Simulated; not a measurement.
# TaO2 (1T sheet): how robust is the cRPA U?

Aim: hold the target of a cRPA run on TaO2 (1T sheet) and move one thing at a time.

Program: an electronic-structure code. Level of theory: constrained RPA on PBE, plane waves, PAW. Results are calculated unless marked as measured.

In doubt: RPA on norm-conserving files with a d shell is listed as unsure (step 7), so the values of those runs are not to be relied on.

### Step 1. The starting structure

The cell holds 3 atoms: 1 Ta and 2 O. Cell: a = 3.040 Å, b = 3.040 Å, c = 28.793 Å, α = 90.0°, β = 90.0°, γ = 120.0°. Vacuum lies along c.

The structure was relaxed with PBE. The structure was generated from a model, not taken from a measurement. The runs that relaxed it are not among those shown. The program's search for lower electronic states was switched off, so nothing shows that the state found is the lowest. Spin-orbit coupling is left out unless a step names it. The default PAW set here is soft_2. Its files were made with PBE. The Coulomb interaction is cut off across the vacuum.

### Step 2. Base: Ta t2g, bands v1 to c2, 6×6×1 mesh, medium accuracy

Constrained RPA screens the interaction with every transition except those inside the target bands, which a later many-body model would treat itself.

File input.yaml:

```yaml
crystal:
  lattice:
    - [2.14945948, -2.14945948, 0.0]
    - [-2.14945948, 0.0, -2.14945948]
    - [16.6235821, 16.6235821, -16.6235821]
  atoms:
    - { symbol: Ta, position: [0.0, 0.0, 0.3211981356] }
    - { symbol: O, position: [0.3333333333, 0.6666666667, 0.3602235692] }
    - { symbol: O, position: [0.6666666667, 0.3333333333, 0.282172702] }
  periodic: [true, true, false]
kpoints:
  mp_grid: { grid: [9, 9, 1] }
hamiltonian:
  xc: pbe
scf:
  occupations: { method: gaussian, width: 0.08 }
  n_extra_bands: 19
  max_iter: 150
  lower_state_search: "off"
output:
  crpa:
    kmesh: [6, 6, 1]
    target_bands: [v1, c2]
    projections: [{ species: Ta, l: d, shell: 5, orbitals: [dxz, dyz, dxy] }]
  local_orbitals:
    kmesh: [12, 12, 1]
    orbitals: [{ species: Ta, l: d, shell: 5, orbitals: [dxz, dyz, dxy] }]
    window: { bands: [v1, c2] }
    seedname: lo
```

Launch:

```
$ dft run input.yaml --threads 8 --pin off --max-ram 14745MiB --backend cpu --events-out ev --progress --plain --runs-dir out
```

Numbers of over 12 decimals in the logs are rounded to 6 here.

Output:

```text
scf.n_extra_bands = 19 over 13 filled bands (N_el = 25.0): the run solves 32 bands
Engine: dft, aarch64-unknown-linux-gnu
Pseudopotentials: kind: paw
Pseudopotential: Ta, paw, valence charge 13, recommended cutoff 420 eV (normal), Ta.paw
Pseudopotential: O, paw, valence charge 6, recommended cutoff 420 eV (normal), O.paw
Functional definition: PBE
  parameter kappa = 0.804
  parameter beta = 0.066725
  exchange = pbe_x(kappa = kappa, mu = beta*pi^2/3)
  correlation = pbe_c(beta = beta)
Crystal: 3 atoms, lattice volume = 230.412 Å³
Basis set: ecut = 420 eV, 4465 PW (Γ)
Bands: 32, of which v1, the nominal top of the filled ones, is band 13 counted from 1 (12 counted from 0)
Symmetry: 12 space group operations
Space group: P-3m1 (ITA 164), of the structure as read, at distance tolerance 6.1e-5 Å
k-points: 12 of 81
Non-local potential: Ta, projectors of the file, l = 0: 3, l = 1: 2, l = 2: 2, l = 3: 1
Non-local potential: O, projectors of the file, l = 0: 2, l = 1: 2, l = 2: 1
PAW form: soft (Blöchl's): semilocal exchange-correlation on the pseudo side does not see the compensation charge
PAW one-centre angular grid: Ta, 590 points (default); XC on 64 Gauss nodes
PAW one-centre angular grid: O, 110 points (default); XC on 64 Gauss nodes
Initial density: superposition of atomic densities (neutral atoms: chi_scale 0, normalization atom), corrected by the library's trained network
Initial wavefunctions: pseudopotential atomic-orbital guess
Functional: x = pbe(κ = 0.804, μ = 0.219515), c = pbe(β = 0.066725)
SCF iter   1: F=—  HF=-11069.091454 eV  |F-HF|=—  |Δ(HF+E_count)|=         —  Δρ=2.93e-3  dr2=1.32e-2  ethr=1.77e-3  ⟨swp⟩=11.7  Hψ=2996  notcnv=0  defer=81
preconditioner: auto → LDOS  [insulator: Δε(μ)=0.224 eV  Ē_g=17.691 eV  σ=0.080 eV  W_gap=0.72  n_scr=16 (ndim 8)  ℏωp=10.1 eV  f_vac=0.817  D(μ)=2.50/eV (n_scr^D=12)  ε∞_Penn≈1.3  β→1.0]
SCF iter   2: F=—  HF=-11069.092444 eV  |F-HF|=—  |Δ(HF+E_count)|=   9.90e-4  Δρ=1.27e-3  dr2=2.11e-3  ethr=5.29e-5  ⟨swp⟩=3.8  Hψ=867  notcnv=0  defer=163
SCF iter   3: F=—  HF=-11069.092057 eV  |F-HF|=—  |Δ(HF+E_count)|=   3.87e-4  Δρ=3.25e-4  dr2=2.34e-4  ethr=8.45e-6  ⟨swp⟩=3.1  Hψ=432  notcnv=0  defer=163
SCF iter   4: F=—  HF=-11069.092097 eV  |F-HF|=—  |Δ(HF+E_count)|=   3.99e-5  Δρ=9.27e-5  dr2=2.34e-5  ethr=9.37e-7  ⟨swp⟩=3.2  Hψ=433  notcnv=0  defer=163
SCF iter   5: F=—  HF=-11069.092103 eV  |F-HF|=—  |Δ(HF+E_count)|=   6.15e-6  Δρ=1.82e-5  dr2=7.14e-7  ethr=9.35e-8  ⟨swp⟩=3.1  Hψ=467  notcnv=0  defer=163
SCF iter   6: F=-11069.092104 eV  HF=-11069.092104 eV  |F-HF|=2.04e-8  |Δ(HF+E_count)|=   9.13e-7  Δρ=4.68e-6  dr2=5.78e-8  ethr=4.00e-10  ⟨swp⟩=23.9  Hψ=4089  notcnv=0
SCF 1 converged in 6 iterations: F = -11069.092104 eV  dr2 = 5.78e-8
[...]
NSCF: frozen V_eff on 22 k-points
NSCF: frozen V_eff on 7 k-points
[...]
cRPA screening: q 1/36
cRPA screening: q 2/36
cRPA screening: q 8/36 (q-point 3)
cRPA screening: q 14/36 (q-point 4)
cRPA screening: q 17/36 (q-point 8)
cRPA screening: q 23/36 (q-point 9)
cRPA screening: q 35/36 (q-point 15)
SCF converged after 6 iterations
Free energy (F): -11069.092104 eV
Harris-Foulkes:  -11069.092104 eV  (|F-HF|=2.04e-8)
Internal energy: -11069.084272 eV  (E = F + TS)
E sigma→0 (E₀):  -11069.088188 eV
Entropy (-TS):   -0.007832 eV (-2.611 meV/atom)
Fermi energy:    -5.090724 eV
--- Per-component energies (eV) ---
  E_band       = -638.986782
  E_kinetic    = 714.742993
  E_local      = -44733.988446  (includes V_loc(G=0)·N_el)
  E_nonlocal   = 109.721596
  E_hartree    = 21922.906785
  E_xc         = -365.377076
  E_vxc        = -391.424117  (∫ρ·V_xc dr)
  E_paw        = -8712.349360  (= ΣΔE_a)
  E_vpaw       = -183.844812  (= ΣTr[D̂ρ^β])
  E_aug_tail   = 0.005103  (compensation charges beyond the density's cutoff)
  E_ewald      = 19995.254132
  E_smearing   = -0.007832  (= −TS)
  E_closure    = 0.000000  (closes the sum)
  Σ components = -11069.092104   (vs F -11069.092104, Δ=0.00e0)
--- Band table (eV; the first three rows and the last of 12) ---
  k-point 0: bands = [... 9 lower, -9.6430, -9.1504, -9.1504, -4.9496, -4.9496, -3.4696, -2.3453, -0.4667, ... 15 higher]
  k-point 1: bands = [... 9 lower, -9.8047, -9.3898, -9.3732, -5.0283, -4.6119, -3.4344, -1.8340, -0.7695, ... 15 higher]
  k-point 2: bands = [... 9 lower, -10.9529, -9.7441, -9.1181, -5.2797, -3.8601, -3.3129, -1.2593, -0.2776, ... 15 higher]
  k-point 11: bands = [... 9 lower, -10.5069, -10.5069, -9.8828, -4.1473, -3.6380, -3.6380, 0.5965, 0.5965, ... 15 higher]
  the weakly bound empty levels are not read free of the cell's end (no_gap_told)
--- cRPA (band scheme, projected local orbitals): target bands 13..15 (1-based), 3 Wannier function(s), 6×6×1 mesh, 30 bands' worth read of 35 solved, ecut_chi 136.0 eV, v(q+G=0) probe_charge, pair densities all_electron ---
  χ-basis size per q: N_G = 793..846
  window electrons = 1.0000, filled by tetrahedron_uncorrected; constrained ε̄⁻¹(q = 0, 0) head = 0.732364; min gauge Gram eig = 0.5740
  Kanamori averages over each shell's own Wannier functions (sites counted from 0, functions from 1):
    Site 0, 5D, 3 of 5 d orbitals (Wannier functions 1, 2, 3; wannier90's mr 2, 3, 5):
      screened: U = 4.3368 eV, U' = 3.7138 eV, J = 0.3047 eV
      screened, to within: U = 1.5e-2 eV, U' = 1.5e-2 eV, J = 7.1e-4 eV
      bare: V = 11.0789 eV, V' = 10.1754 eV, J = 0.4171 eV
  Hermiticity witness max|P − P†| over intra, direct and exchange elements: 6.22e-15 eV (screened), 4.14e-17 eV (bare)
  Reality witness max|Im| over intra, direct and exchange elements: 8.31e-17 eV (screened), 2.54e-17 eV (bare)
```

It took 23 s on 8 threads of Arm Neoverse V2, shared host; peak memory 2 GiB; 2.6 min of CPU time.

Reading the cycles: dr2 is the Hartree energy of the density residual (eV), the measure of convergence; HF is the Harris–Foulkes estimate of the energy, which meets the free energy F at convergence.

Numbers from this step:

- U: 4.337 eV
- U prime (inter-orbital): 3.714 eV
- J: 0.3047 eV
- bare V: 11.08 eV
- bare J: 0.4171 eV
- stated bound on U: 0.01460 eV
- U over bare V: 0.3914
- electrons in the window: 1.000
- head of the constrained inverse dielectric matrix: 0.7324
- least eigenvalue of the projection's overlap: 0.5740
- target functions: 3
- bands in the sums: 30
- r.m.s. miss of the model bands: 2.06e-4 eV
- width of the target bands: 3.445 eV
- weight of the projected orbitals in the window: 0.7889

On the Ta t2g shell, screening brings the on-site interaction from 11.1 eV down to U = 4.34 eV.

### Step 3. Changed: 9×9×1 mesh

Edit input.yaml of step 2 so:

```diff
@@ -21,9 +21,4 @@
   crpa:
-    kmesh: [6, 6, 1]
+    kmesh: [9, 9, 1]
     target_bands: [v1, c2]
     projections: [{ species: Ta, l: d, shell: 5, orbitals: [dxz, dyz, dxy] }]
-  local_orbitals:
-    kmesh: [12, 12, 1]
-    orbitals: [{ species: Ta, l: d, shell: 5, orbitals: [dxz, dyz, dxy] }]
-    window: { bands: [v1, c2] }
-    seedname: lo
```

Output:

```text
[...]
Crystal: 3 atoms, lattice volume = 230.412 Å³
Basis set: ecut = 420 eV, 4465 PW (Γ)
Bands: 32, of which v1, the nominal top of the filled ones, is band 13 counted from 1 (12 counted from 0)
Symmetry: 12 space group operations
[...]
k-points: 12 of 81
[...]
SCF iter   1: F=—  HF=-11069.091454 eV  |F-HF|=—  |Δ(HF+E_count)|=         —  Δρ=2.93e-3  dr2=1.32e-2  ethr=1.77e-3  ⟨swp⟩=11.7  Hψ=2996  notcnv=0  defer=81
[...]
SCF iter   6: F=-11069.092104 eV  HF=-11069.092104 eV  |F-HF|=2.04e-8  |Δ(HF+E_count)|=   9.13e-7  Δρ=4.68e-6  dr2=5.78e-8  ethr=4.00e-10  ⟨swp⟩=23.9  Hψ=4089  notcnv=0
SCF 1 converged in 6 iterations: F = -11069.092104 eV  dr2 = 5.78e-8
[...]
NSCF: frozen V_eff on 12 k-points
[...]
cRPA screening: q 1/81
cRPA screening: q 2/81
cRPA screening: q 8/81 (q-point 3)
cRPA screening: q 14/81 (q-point 4)
cRPA screening: q 20/81 (q-point 5)
[...]
Internal energy: -11069.084272 eV  (E = F + TS)
E sigma→0 (E₀):  -11069.088188 eV
Entropy (-TS):   -0.007832 eV (-2.611 meV/atom)
Fermi energy:    -5.090724 eV
[...]
--- Band table (eV; the first three rows and the last of 12) ---
  k-point 0: bands = [... 9 lower, -9.6430, -9.1504, -9.1504, -4.9496, -4.9496, -3.4696, -2.3453, -0.4667, ... 15 higher]
  k-point 1: bands = [... 9 lower, -9.8047, -9.3898, -9.3732, -5.0283, -4.6119, -3.4344, -1.8340, -0.7695, ... 15 higher]
  k-point 2: bands = [... 9 lower, -10.9529, -9.7441, -9.1181, -5.2797, -3.8601, -3.3129, -1.2593, -0.2776, ... 15 higher]
  k-point 11: bands = [... 9 lower, -10.5069, -10.5069, -9.8828, -4.1473, -3.6380, -3.6380, 0.5965, 0.5965, ... 15 higher]
  the weakly bound empty levels are not read free of the cell's end (no_gap_told)
[...]
χ-basis size per q: N_G = 785..845
[...]
Site 0, 5D, 3 of 5 d orbitals (Wannier functions 1, 2, 3; wannier90's mr 2, 3, 5):
      screened: U = 4.3313 eV, U' = 3.7083 eV, J = 0.3048 eV
      screened, to within: U = 1.5e-2 eV, U' = 1.5e-2 eV, J = 6.8e-4 eV
      bare: V = 11.0607 eV, V' = 10.1572 eV, J = 0.4170 eV
[...]
[key lines of the parts left out:]
SCF converged after 6 iterations
Free energy (F): -11069.092104 eV
```

Elapsed: 64 s, on 8 threads; peak memory 2.2 GiB.

Numbers from this step:

| Property | Result |
| --- | --- |
| U | 4.331 eV |
| U prime (inter-orbital) | 3.708 eV |
| J | 0.3048 eV |
| bare V | 11.06 eV |
| bare J | 0.4170 eV |
| stated bound on U | 0.01440 eV |
| U over bare V | 0.3916 |
| electrons in the window | 1.0000 |
| head of the constrained inverse dielectric matrix | 0.7494 |
| least eigenvalue of the projection's overlap | 0.5740 |
| target functions | 3 |
| bands in the sums | 30 |
| width of the target bands | 3.445 eV |
| weight of the projected orbitals in the window | 0.7889 |

On the Ta t2g shell, screening brings the on-site interaction from 11.1 eV down to U = 4.33 eV.

### Step 4. Changed: smooth pair densities

Edit input.yaml of step 3 so:

```diff
@@ -21,4 +21,5 @@
   crpa:
-    kmesh: [9, 9, 1]
+    kmesh: [6, 6, 1]
     target_bands: [v1, c2]
     projections: [{ species: Ta, l: d, shell: 5, orbitals: [dxz, dyz, dxy] }]
+    pair_densities: pseudo
```

Output:

```text
[...]
Crystal: 3 atoms, lattice volume = 230.412 Å³
Basis set: ecut = 420 eV, 4465 PW (Γ)
Bands: 32, of which v1, the nominal top of the filled ones, is band 13 counted from 1 (12 counted from 0)
Symmetry: 12 space group operations
[...]
k-points: 12 of 81
[...]
the weakly bound empty levels are not read free of the cell's end (no_gap_told)
[...]
χ-basis size per q: N_G = 793..846
[...]
Site 0, 5D, 3 of 5 d orbitals (Wannier functions 1, 2, 3; wannier90's mr 2, 3, 5):
      screened: U = 4.3701 eV, U' = 3.7262 eV, J = 0.3149 eV
      screened, to within: U = 9.0e-3 eV, U' = 9.0e-3 eV, J = 3.6e-4 eV
      screened, sum over states alone: U = 4.6513 eV, U' = 3.9161 eV, J = 0.3585 eV
      bare: V = 11.0789 eV, V' = 10.1754 eV, J = 0.4171 eV
[...]
[key lines of the parts left out:]
SCF converged after 6 iterations
Free energy (F): -11069.092104 eV
Fermi energy:    -5.090724 eV
```

Run time: 21 s. Hardware: 8 threads; peak memory 2 GiB.

Numbers from this step:

* U: 4.370 eV
* U prime (inter-orbital): 3.726 eV
* J: 0.3149 eV
* bare V: 11.08 eV
* bare J: 0.4171 eV
* stated bound on U: 0.008902 eV
* U over bare V: 0.3945
* electrons in the window: 1.000
* head of the constrained inverse dielectric matrix: 0.7335
* least eigenvalue of the projection's overlap: 0.5740
* target functions: 3
* bands in the sums: 30
* width of the target bands: 3.445 eV
* weight of the projected orbitals in the window: 0.7889

On the Ta t2g shell, screening brings the on-site interaction from 11.1 eV down to U = 4.37 eV.

### Step 5. Changed: sums over states

Edit input.yaml of step 4 so:

```diff
@@ -24,2 +24,4 @@
     projections: [{ species: Ta, l: d, shell: 5, orbitals: [dxz, dyz, dxy] }]
-    pair_densities: pseudo
+    accuracy: sum_over_states
+    n_empty_bands: 52
+    ecut_chi: 250
```

Output:

```text
[...]
Crystal: 3 atoms, lattice volume = 230.412 Å³
Basis set: ecut = 420 eV, 4465 PW (Γ)
Bands: 32, of which v1, the nominal top of the filled ones, is band 13 counted from 1 (12 counted from 0)
Symmetry: 12 space group operations
[...]
k-points: 12 of 81
[...]
χ-basis size per q: N_G = 2007..2094
[...]
U and J over all bands: no bound (output.crpa.accuracy: sum_over_states); those below are of the sums over the bands read on the sphere of ecut_chi, with what the atoms add
[...]
Site 0, 5D, 3 of 5 d orbitals (Wannier functions 1, 2, 3; wannier90's mr 2, 3, 5):
      screened: U = 4.4527 eV, U' = 3.7655 eV, J = 0.3354 eV
      bare: V = 11.0789 eV, V' = 10.1754 eV, J = 0.4171 eV
[...]
[key lines of the parts left out:]
SCF converged after 6 iterations
Free energy (F): -11069.092104 eV
Fermi energy:    -5.090724 eV
```

It took 11 s on 8 threads; peak memory 0.92 GiB; 75 s of CPU time.

This variant gives U = 4.45 eV against 4.34 eV. It is a finite sum over empty states with no bound on its error and stays out of the table below.

### Step 6. Changed: sums without a band count

Edit input.yaml of step 5 so:

```diff
@@ -25,3 +25 @@
     accuracy: sum_over_states
-    n_empty_bands: 52
-    ecut_chi: 250
```

Output:

```text
Error: 2 input errors — fix all and re-run
  1. invalid value for `output.crpa.n_empty_bands`: is left out, and the sums over bands alone (accuracy: sum_over_states under output.crpa) have no default for it, since their result follows it; type one, or take accuracy: low, medium or high under output.crpa
  2. invalid value for `output.crpa.ecut_chi`: is left out, and the sums over bands alone (accuracy: sum_over_states under output.crpa) have no default for it, since their result follows it; type one, or take accuracy: low, medium or high under output.crpa
```

Elapsed: 0.04 s, on 8 threads; peak memory 0.077 GiB.

The program refused the input before any cycle.

The program's message: “Error: 2 input errors — fix all and re-run”

The fault put into this input: sums without a band count.

### Step 7. Changed: potentials

This step: constrained RPA on PBE, plane waves, norm-conserving pseudopotentials.

Edit input.yaml of step 6 so:

```diff
@@ -14,2 +14,3 @@
   xc: pbe
+  pseudopotentials: { kind: nc }
 scf:
@@ -24,2 +25 @@
     projections: [{ species: Ta, l: d, shell: 5, orbitals: [dxz, dyz, dxy] }]
-    accuracy: sum_over_states
```

Output:

```text
[...]
Crystal: 3 atoms, lattice volume = 230.412 Å³
Basis set: ecut = 1240 eV, 22827 PW (Γ)
Bands: 32, of which v1, the nominal top of the filled ones, is band 13 counted from 1 (12 counted from 0)
Symmetry: 12 space group operations
[...]
k-points: 12 of 81
[...]
the weakly bound empty levels are not read free of the cell's end (no_gap_told)
[...]
χ-basis size per q: N_G = 793..846
[...]
Site 0, 5D, 3 of 5 d orbitals (Wannier functions 1, 2, 3; wannier90's mr 2, 3, 5):
      screened: U = 4.3380 eV, U' = 3.7159 eV, J = 0.3047 eV
      screened, to within: U = 1.2e-2 eV, U' = 1.2e-2 eV, J = 8.3e-4 eV
      bare: V = 11.0788 eV, V' = 10.1757 eV, J = 0.4176 eV
[...]
[key lines of the parts left out:]
SCF converged after 9 iterations
Free energy (F): -2702.003574 eV
Fermi energy:    -5.105056 eV
```

Elapsed: 1.9 min, on 8 threads; peak memory 7 GiB.

Numbers from this step:

| Item | Value |
| --- | --- |
| U | 4.338 eV |
| U prime (inter-orbital) | 3.716 eV |
| J | 0.3047 eV |
| bare V | 11.08 eV |
| bare J | 0.4176 eV |
| stated bound on U | 0.01123 eV |
| U over bare V | 0.3916 |
| electrons in the window | 1.000 |
| head of the constrained inverse dielectric matrix | 0.7324 |
| least eigenvalue of the projection's overlap | 0.5693 |
| target functions | 3 |
| bands in the sums | 30 |
| width of the target bands | 3.454 eV |
| weight of the projected orbitals in the window | 0.7867 |

On the Ta t2g shell, screening brings the on-site interaction from 11.1 eV down to U = 4.34 eV.

### Step 8. Changed: potentials

This step: constrained RPA on PBE, plane waves, PAW.

Edit input.yaml of step 7 so:

```diff
@@ -14,3 +14,3 @@
   xc: pbe
-  pseudopotentials: { kind: nc }
+  pseudopotentials: { kind: paw, source: dft }
 scf:
```

Output:

```text
[...]
Crystal: 3 atoms, lattice volume = 230.412 Å³
Basis set: ecut = 930 eV, 14825 PW (Γ)
Bands: 39, of which v1, the nominal top of the filled ones, is band 20 counted from 1 (19 counted from 0)
Symmetry: 12 space group operations
[...]
k-points: 12 of 81
[...]
the weakly bound empty levels are not read free of the cell's end (no_gap_told)
[...]
χ-basis size per q: N_G = 793..846
[...]
Site 0, 5D, 3 of 5 d orbitals (Wannier functions 1, 2, 3; wannier90's mr 2, 3, 5):
      screened: U = 4.3316 eV, U' = 3.7090 eV, J = 0.3052 eV
      screened, to within: U = 9.4e-3 eV, U' = 9.4e-3 eV, J = 5.8e-4 eV
      bare: V = 11.0742 eV, V' = 10.1717 eV, J = 0.4175 eV
[...]
[key lines of the parts left out:]
SCF converged after 9 iterations
Free energy (F): -17918.432829 eV
Fermi energy:    -5.087017 eV
```

Elapsed: 2.1 min, on 8 threads; peak memory 5.1 GiB.

Numbers from this step:

- U: 4.332 eV
- U prime (inter-orbital): 3.709 eV
- J: 0.3052 eV
- bare V: 11.07 eV
- bare J: 0.4175 eV
- stated bound on U: 0.009365 eV
- U over bare V: 0.3911
- electrons in the window: 1.0000
- head of the constrained inverse dielectric matrix: 0.7332
- least eigenvalue of the projection's overlap: 0.5690
- target functions: 3
- bands in the sums: 44
- width of the target bands: 3.459 eV
- weight of the projected orbitals in the window: 0.7872

On the Ta t2g shell, screening brings the on-site interaction from 11.1 eV down to U = 4.33 eV.

### Step 9. Side by side

Times are wall times on 8 threads of Arm Neoverse V2, shared host, good to a factor of about two.

| run | bare V (eV) | U (eV) | J (eV) | bound on U (eV) | width (eV) | time |
| --- | --- | --- | --- | --- | --- | --- |
| target window | 11.08 | 4.337 | 0.305 | 0.0146 | 3.45 | 23 s |
| 9×9×1 mesh | 11.06 | 4.331 | 0.305 | 0.0144 | 3.45 | 64 s |
| smooth pair densities | 11.08 | 4.370 | 0.315 | 0.0089 | 3.45 | 21 s |
| potentials | 11.08 | 4.338 | 0.305 | 0.0112 | 3.45 | 1.9 min |
| potentials | 11.07 | 4.332 | 0.305 | 0.0094 | 3.46 | 2.1 min |

### Step 10. Outcome

- target window: U 4.34 eV, J 0.30 eV
- 9×9×1 mesh: U 4.33 eV, J 0.30 eV
- smooth pair densities: U 4.37 eV, J 0.31 eV
- potentials: U 4.34 eV, J 0.30 eV
- potentials: U 4.33 eV, J 0.31 eV

9×9×1 mesh moves U by −0.01 eV (within the solver's bounds, for the mean over orbitals) at 2.8 times the time. Smooth pair densities moves U by +0.03 eV. Potentials moves U by +0.001 eV (within the solver's bounds, for the mean over orbitals) at 5.0 times the time. Potentials moves U by −0.01 eV (within the solver's bounds, for the mean over orbitals) at 5.6 times the time. The printed bound covers the solver alone, not the mesh. The parent state is non-magnetic and the interaction static (zero frequency); U depends on the window and the orbitals, so it belongs to this model alone. Spin-orbit coupling, which is strong for atoms this heavy, is left out.

[Paths, hosts, dates, memory and timing lines, banners, echoed tables and standing remarks are left out of the program output.]

[Logs are printed without paths, hosts, clocks, repeated set-up lines and the standing remarks that a program may print on its own settings, such as how far it seeks lower states.]

[Runs of the session that timed out or met a known fault of the program may be left out.]

[Hosts, paths, dates, database ids (printed as entryN), source tags and the programs' standing remarks are cut or masked in the printed files.]
